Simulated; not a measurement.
# Gate voltage at the highest density: 2H-VOSe monolayer

A layer charged from two gates alike needs a voltage that grows with the carrier density; the slope is e over the total capacitance.

How it was computed: unnamed code, plane waves with PAW datasets (the program's set soft_2), PBE-D3(BJ); isolated slab, charged sheets 6 Å from the outer atoms behind model barriers, atoms held, Fermi-Dirac smearing of 0.05 eV. The voltage is that of the gates (their mean) against the layer's Fermi level, from the uncharged case, which has no gap over 0.05 eV.

| run | added electrons (10¹³ per cm²) | gate voltage (V) |
| --- | --- | --- |
| run 1 | 1.00 | 0.46 |
| run 2 | 2.00 | 0.92 |
| run 3 | 4.00 | 1.84 |
| run 4 | 7.00 | 3.21 |
| run 5 | 11.00 | ? |

Q: Estimate the withheld value from the rows shown.

A least-squares line through the 4 rows shown has slope 0.4583 and intercept 0.0035; no row lies more than 0.01 V off it. The capacitance is 1.602/0.4583 = 3.50 µF/cm², against 2.95 µF/cm² for plates 6 Å apart in vacuum on both sides; it is the larger, as where the added charge has its centre outside the outer atoms (not examined here). At 11.00 it gives 0.4583 × 11.00 + 0.0035 = 5.04 V, beyond the rows fitted. Rounding and scatter of the rows alone allow about ±0.012 V there.

The run itself gives 5.03 V: a miss of −0.01 V, or 0.2 % of the value. The line holds within the rounding of the rows.

**Limits.** The gates are model sheets, not atoms, and low densities sample few k-points.

Measured cost of this study's runs, whether or not they are used above (PBE-D3(BJ), spin-polarised, VSeO, 3 atoms, cutoff 420 eV), all on 4 threads of Arm Neoverse V1, shared host:

| run | charge | k-mesh | wall time |
| --- | --- | --- | --- |
| cell relaxation | 0 | 12×12×1 | 65 s |
| SCF, bands and DOS | 0 | 42×42×1 | 1.8 min |
| SCF | -0.00784 | 42×42×1 | 97 s |
| SCF | -0.01568 | 42×42×1 | 97 s |
| SCF | -0.03136 | 42×42×1 | 97 s |
| SCF | -0.054882 | 42×42×1 | 99 s |
| SCF | -0.086242 | 42×42×1 | 96 s |
| SCF, bands and DOS | +0.01568 | 42×42×1 | 1.7 min |
| SCF, bands and DOS | +0.047042 | 42×42×1 | 1.8 min |
